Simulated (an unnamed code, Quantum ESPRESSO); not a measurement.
# tetragonal PbO, 1 layer in an electric field, part 2 of 6

Wanted: polarisability and gap of tetragonal PbO, 1 layer against a perpendicular field.

Quantum ESPRESSO 7.5; plane-wave DFT, PBE, GBRV ultrasoft pseudopotentials; geometry and cross-check by the unnamed code with PAW datasets.

So far: Set-up; Geometry from the unnamed code.

**3. Self-consistent run: no field**

The zero-field run is the reference. tefield and dipfield are on already, so that all runs share k-points and boundary.

Level of this step: plane-wave DFT, PBE, GBRV ultrasoft pseudopotentials (Quantum ESPRESSO 7.5).

Input file f0.in:

```
&control
  prefix = 'f0'
  outdir = './out'
  pseudo_dir = './pseudo'
  calculation = 'scf'
  tprnfor = .true.
  tefield = .true.
  dipfield = .true.
/
&system
  ibrav = 0
  nat = 4
  ntyp = 2
  ecutwfc = 40
  ecutrho = 200
  occupations = 'smearing'
  smearing = 'fd'
  degauss = 0.004
  edir = 3
  emaxpos = 0.97
  eopreg = 0.04
  eamp = 0.0
/
&electrons
  conv_thr = 1e-09
  mixing_beta = 0.4
  electron_maxstep = 120
  mixing_mode = 'plain'
/
ATOMIC_SPECIES
  Pb  207.2000  pb_pbe_v1.uspp.F.UPF
  O   15.9990  o_pbe_v1.2.uspp.F.UPF
CELL_PARAMETERS angstrom
  4.04953774610446 0.00000000000000 -0.00000000000000
  0.00000000000000 4.04953774610446 0.00000000000000
  -0.00000000000000 0.00000000000000 18.41421356240000
ATOMIC_POSITIONS crystal
  Pb  0.500000000000 0.000000000000 0.435115647547
  O   -0.000000000000 -0.000000000000 0.500000004129
  O   0.500000000000 0.500000000000 0.500000004129
  Pb  -0.000000000000 0.500000000000 0.564884344194
K_POINTS automatic
  8 8 1 0 0 0
```

Command:

```sh
> OMP_NUM_THREADS=1 mpirun -n 4 pw.x -nk 4 -in f0.in > f0.out
```

Log:

```text
Program PWSCF v.7.5 starts
[citation notice left out]

     Parallel version (MPI & OpenMP), running on       4 processor cores
     Number of MPI processes:                 4
     Threads/MPI process:                     1

     MPI processes distributed on     1 nodes
[...]
Current dimensions of program PWSCF are:
     Max number of different atomic species (ntypx) = 10
     Max number of k-points (npk) =  40000
     Max angular momentum in pseudopotentials (lmaxx) =  4
     Presently no symmetry can be used with electric field

     K-points division:     npool     =       4
     Subspace diagonalization in iterative solution of the eigenvalue problem:
     a serial algorithm will be used

     G-vector sticks info
     --------------------
     sticks:   dense  smooth     PW     G-vecs:    dense   smooth      PW
     Sum         941     749    221                97433    69745   11353

     Using Slab Decomposition

     bravais-lattice index     =            0
     lattice parameter (alat)  =       7.6525  a.u.
     unit-cell volume          =    2037.7959 (a.u.)^3
     number of atoms/cell      =            4
     number of atomic types    =            2
     number of electrons       =        40.00
     number of Kohn-Sham states=           24
     kinetic-energy cutoff     =      40.0000  Ry
     charge density cutoff     =     200.0000  Ry
     scf convergence threshold =      1.0E-09
     mixing beta               =       0.4000
     number of iterations used =            8  plain     mixing
     Exchange-correlation= SLA  PW   PBE  PBE
                           (   1   4   3   4   0   0   0)

     celldm(1)=   7.652517  celldm(2)=   0.000000  celldm(3)=   0.000000
     celldm(4)=   0.000000  celldm(5)=   0.000000  celldm(6)=   0.000000

     crystal axes: (cart. coord. in units of alat)
               a(1) = (   1.000000   0.000000  -0.000000 )
               a(2) = (   0.000000   1.000000   0.000000 )
               a(3) = (  -0.000000   0.000000   4.547238 )

     reciprocal axes: (cart. coord. in units 2 pi/alat)
               b(1) = (  1.000000 -0.000000  0.000000 )
               b(2) = ( -0.000000  1.000000 -0.000000 )
               b(3) = (  0.000000 -0.000000  0.219914 )

     PseudoPot. # 1 for Pb read from file:
     ./pseudo/pb_pbe_v1.uspp.F.UPF
     Pseudo is Ultrasoft + core correction, Zval = 14.0
     Generated by new atomic code, or converted to UPF format
     Using radial grid of  899 points,  6 beta functions with:
                l(1) =   0
                l(2) =   0
                l(3) =   1
                l(4) =   1
                l(5) =   2
                l(6) =   2
     Q(r) pseudized with  6 coefficients,  rinner =    1.000   1.000   1.000
                                                       1.000   1.000

     PseudoPot. # 2 for O  read from file:
     ./pseudo/o_pbe_v1.2.uspp.F.UPF
     Pseudo is Ultrasoft + core correction, Zval =  6.0
     Generated by new atomic code, or converted to UPF format
     Using radial grid of  737 points,  5 beta functions with:
                l(1) =   0
                l(2) =   0
                l(3) =   1
                l(4) =   1
                l(5) =   2
     Q(r) pseudized with  8 coefficients,  rinner =    0.900   0.900   0.900
                                                       0.900   0.900

     atomic species   valence    mass     pseudopotential
     Pb               14.00   207.20000     Pb( 1.00)
     O                 6.00    15.99900     O ( 1.00)

     No symmetry found

   Cartesian axes

     site n.     atom                  positions (alat units)
         1        Pb     tau(   1) = (   0.5000000   0.0000000   1.9785746  )
         2        O      tau(   2) = (  -0.0000000   0.0000000   2.2736192  )
         3        O      tau(   3) = (   0.5000000   0.5000000   2.2736192  )
         4        Pb     tau(   4) = (   0.0000000   0.5000000   2.5686638  )

     number of k points=    34  Fermi-Dirac smearing, width (Ry)=  0.0040
                       cart. coord. in units 2pi/alat
        k(    1) = (   0.0000000   0.0000000   0.0000000), wk =   0.0312500
        k(    2) = (   0.0000000   0.1250000   0.0000000), wk =   0.0625000
        k(    3) = (   0.0000000   0.2500000   0.0000000), wk =   0.0625000
        k(    4) = (   0.0000000   0.3750000   0.0000000), wk =   0.0625000
        k(    5) = (   0.0000000  -0.5000000   0.0000000), wk =   0.0312500
        k(    6) = (   0.1250000   0.0000000   0.0000000), wk =   0.0625000
        k(    7) = (   0.1250000   0.1250000   0.0000000), wk =   0.0625000
        k(    8) = (   0.1250000   0.2500000   0.0000000), wk =   0.0625000
        k(    9) = (   0.1250000   0.3750000   0.0000000), wk =   0.0625000
        k(   10) = (   0.1250000  -0.5000000   0.0000000), wk =   0.0625000
[...]
k(   34) = (  -0.5000000  -0.5000000   0.0000000), wk =   0.0312500

     Dense  grid:    97433 G-vectors     FFT dimensions: (  36,  36, 160)

     Smooth grid:    69745 G-vectors     FFT dimensions: (  32,  32, 144)

     Check: negative core charge=   -0.000005

     Initial potential from superposition of free atoms

     starting charge      39.9953, renormalised to      40.0000

     negative rho (up, down):  3.511E-02 0.000E+00

     Adding external electric field

     Computed dipole along edir(3) :
        Dipole                0.0000 Ry au,          0.0000 Debye
        Dipole field          0.0000 Ry au,

        Potential amp.       -0.0000 Ry
        Total length         33.4059 bohr

     Starting wfcs are   26 randomized atomic wfcs

     Self-consistent Calculation

     iteration #  1     ecut=    40.00 Ry     beta= 0.40
     Davidson diagonalization with overlap
     ethr =  1.00E-02,  avg # of iterations =  2.0

     negative rho (up, down):  3.374E-02 0.000E+00

     Adding external electric field

     Computed dipole along edir(3) :
        Dipole               -0.0002 Ry au,         -0.0005 Debye
        Dipole field         -0.0000 Ry au,

        Potential amp.        0.0001 Ry
        Total length         33.4059 bohr

     total energy              =    -392.37643814 Ry
     estimated scf accuracy    <       1.68151869 Ry

     iteration #  2     ecut=    40.00 Ry     beta= 0.40
[...]
negative rho (up, down):  3.539E-02 0.000E+00

[...]
Dipole               -0.0001 Ry au,         -0.0003 Debye
[...]
total energy              =    -392.94407104 Ry
     estimated scf accuracy    <       0.00001274 Ry

     iteration # 11     ecut=    40.00 Ry     beta= 0.40
[...]
negative rho (up, down):  3.551E-02 0.000E+00

[...]
Dipole                0.0000 Ry au,          0.0001 Debye
[...]
total energy              =    -392.94407438 Ry
     estimated scf accuracy    <       0.00000217 Ry

     iteration # 12     ecut=    40.00 Ry     beta= 0.40
[...]
negative rho (up, down):  3.550E-02 0.000E+00

[...]
Dipole               -0.0001 Ry au,         -0.0004 Debye
[...]
total energy              =    -392.94407599 Ry
     estimated scf accuracy    <       0.00000468 Ry

     iteration # 13     ecut=    40.00 Ry     beta= 0.40
[...]
negative rho (up, down):  3.540E-02 0.000E+00

[...]
Dipole               -0.0000 Ry au,         -0.0000 Debye
[...]
total energy              =    -392.94407410 Ry
     estimated scf accuracy    <       0.00000456 Ry

     iteration # 14     ecut=    40.00 Ry     beta= 0.40
[...]
negative rho (up, down):  3.533E-02 0.000E+00

[...]
Dipole               -0.0000 Ry au,         -0.0001 Debye
[...]
total energy              =    -392.94407332 Ry
     estimated scf accuracy    <       0.00000184 Ry

     iteration # 15     ecut=    40.00 Ry     beta= 0.40
[...]
negative rho (up, down):  3.527E-02 0.000E+00

[...]
Dipole               -0.0000 Ry au,         -0.0001 Debye
[...]
total energy              =    -392.94407312 Ry
     estimated scf accuracy    <       0.00000054 Ry

     iteration # 16     ecut=    40.00 Ry     beta= 0.40
[...]
negative rho (up, down):  3.525E-02 0.000E+00

[...]
Dipole                0.0000 Ry au,          0.0000 Debye
[...]
total energy              =    -392.94407324 Ry
     estimated scf accuracy    <       0.00000004 Ry

     iteration # 17     ecut=    40.00 Ry     beta= 0.40
[...]
negative rho (up, down):  3.525E-02 0.000E+00

[...]
Dipole                0.0000 Ry au,          0.0000 Debye
[...]
total energy              =    -392.94407330 Ry
     estimated scf accuracy    <       0.00000001 Ry

     iteration # 18     ecut=    40.00 Ry     beta= 0.40
[...]
negative rho (up, down):  3.525E-02 0.000E+00

[...]
Dipole                0.0000 Ry au,          0.0000 Debye
[...]
total energy              =    -392.94407330 Ry
     estimated scf accuracy    <          2.1E-09 Ry

     iteration # 19     ecut=    40.00 Ry     beta= 0.40
[...]
negative rho (up, down):  3.525E-02 0.000E+00

[...]
Dipole                0.0000 Ry au,          0.0000 Debye
[...]
total energy              =    -392.94407330 Ry
     estimated scf accuracy    <          1.8E-09 Ry

     iteration # 20     ecut=    40.00 Ry     beta= 0.40
[...]
negative rho (up, down):  3.525E-02 0.000E+00

[...]
Dipole                0.0000 Ry au,          0.0000 Debye
[...]
End of self-consistent calculation

          k = 0.0000 0.0000 0.0000 (  8687 PWs)   bands (ev):

   -18.6178 -18.2272 -16.6074 -16.6074 -16.5701 -16.5646 -16.4921 -16.4665
   -16.4665 -16.4461 -16.4305 -15.0975  -8.3034  -6.2294  -4.5833  -4.5833
    -2.2189  -2.1843  -2.1843  -1.1406   1.3512   1.3668   2.9948   3.4644

          k = 0.0000 0.1250 0.0000 (  8687 PWs)   bands (ev):

   -18.5933 -18.2355 -16.6058 -16.6006 -16.5615 -16.5557 -16.5088 -16.4735
   -16.4557 -16.4321 -16.3948 -15.1381  -8.2917  -6.3527  -4.6024  -4.4989
    -2.4861  -2.2846  -2.1224  -1.1531   1.6261   1.6761   3.1436   3.6279

          k = 0.0000 0.2500 0.0000 (  8709 PWs)   bands (ev):

   -18.5303 -18.2625 -16.6013 -16.5831 -16.5364 -16.5357 -16.5289 -16.4730
   -16.4444 -16.4352 -16.2661 -15.2671  -8.2372  -6.7231  -4.5484  -4.2564
    -2.7659  -2.5657  -2.2438  -1.2254   2.2383   2.3490   2.8564   3.6257

          k = 0.0000 0.3750 0.0000 (  8728 PWs)   bands (ev):

   -18.4515 -18.3100 -16.5934 -16.5616 -16.5609 -16.5287 -16.4907 -16.4599
   -16.4392 -16.4374 -16.0529 -15.4886  -8.0762  -7.2476  -4.2752  -3.8866
    -3.2029  -2.9739  -2.1483  -1.4314   2.2747   2.5050   3.2218   3.5502

          k = 0.0000-0.5000 0.0000 (  8720 PWs)   bands (ev):

   -18.3750 -18.3750 -16.5804 -16.5804 -16.5416 -16.5416 -16.4617 -16.4617
   -16.4380 -16.4380 -15.7726 -15.7726  -7.7417  -7.7417  -3.7829  -3.7829
    -3.4382  -3.4382  -1.7888  -1.7888   2.2347   2.2347   3.6933   3.6933

          k = 0.1250 0.0000 0.0000 (  8687 PWs)   bands (ev):

   -18.5933 -18.2355 -16.6058 -16.6006 -16.5615 -16.5557 -16.5088 -16.4735
   -16.4557 -16.4321 -16.3948 -15.1381  -8.2917  -6.3527  -4.6024  -4.4989
    -2.4861  -2.2846  -2.1224  -1.1531   1.6261   1.6761   3.1436   3.6279

[...]
the Fermi energy is     0.2158 ev

!    total energy              =    -392.94407330 Ry
     estimated scf accuracy    <          8.8E-11 Ry
     smearing contrib. (-TS)   =      -0.00000000 Ry
     internal energy E=F+TS    =    -392.94407330 Ry

     The total energy is F=E-TS. E is the sum of the following terms:
     one-electron contribution =   -1352.04489372 Ry
     hartree contribution      =     691.97308222 Ry
     xc contribution           =    -141.38194366 Ry
     ewald contribution        =     408.50968186 Ry
     electric field correction =       0.00000000 Ry

     convergence has been achieved in  20 iterations

     negative rho (up, down):  3.525E-02 0.000E+00

     Forces acting on atoms (cartesian axes, Ry/au):

     atom    1 type  1   force =     0.00000050    0.00000044    0.00135014
     atom    2 type  2   force =    -0.00000012   -0.00000005   -0.00000109
     atom    3 type  2   force =    -0.00000008    0.00000002   -0.00000107
     atom    4 type  1   force =    -0.00000031   -0.00000041   -0.00134798

     Total force =     0.001908     Total SCF correction =     0.000066

[...]
=------------------------------------------------------------------------------=
   JOB DONE.
=------------------------------------------------------------------------------=
```

Read from the output:

```
free energy                          : -5346.2765 eV
Fermi energy                         : 0.2158 eV
dipole along the normal              : 0 e·Å
valence top, on the run's zero       : -1.141 eV
conduction bottom, on the run's zero : 1.351 eV
gap by band count                    : 2.492 eV
```

By routine:

```
     routine  calls
       PWSCF      1
   electrons      1
     c_bands     20
     cegterg    180
       h_psi    857
        fftw  27610
    vloc_psi    857
    sum_band     20
      calbec   1073
  add_vuspsi    857
       s_psi    857
h_psi:calbec    857
        newd     21
    v_of_rho     21
```

The run needed 20 iterations to bring the estimated error under 1e-09 Ry; the largest force on any atom, held or free, is 0.03 eV/Å.

**4. Electrostatic potential**

The vacuum level is read from the electrostatic potential (plot_num = 11), averaged over planes.

Input file f0.pot.in:

```
&inputpp
  prefix = 'f0'
  outdir = './out'
  filplot = 'f0.pot.dat'
  plot_num = 11
/
```

Command:

```sh
> OMP_NUM_THREADS=1 mpirun -n 4 pp.x -in f0.pot.in > f0.pot.out
```

Read from the output:

| Item | Value |
| --- | --- |
| slope of the potential above | 1.75e-4 eV/Å |
| upper vacuum line continued to the top atoms, over the valence top | 4.517 eV |
| slope of the potential below | -1.53e-4 eV/Å |
| lower vacuum line continued to the bottom atoms, over the valence top | 4.517 eV |
| vacuum level at the upper face over the valence top of the mesh | 4.518 eV |
| vacuum level at the lower face over the valence top of the mesh | 4.518 eV |

The vacuum is flat to 0.2 meV/Å, so its level is well defined. Inside the slab the curve depends on the local part of the pseudopotentials; only the vacuum level has a meaning of its own.

[end of part 2 of 6]

[Logs are printed without paths, hosts, clocks, repeated set-up lines and the standing remarks that a program may print on its own settings, such as how far it seeks lower states.]

[Hosts, paths, dates, database ids (printed as entryN), source tags and the programs' standing remarks are cut or masked in the printed files.]

[Maps of the electrostatic potential energy from the unnamed code leave out the sawtooth potential of an applied field or a dipole correction, so their vacuum need not be flat; planar profiles and work functions include it.]
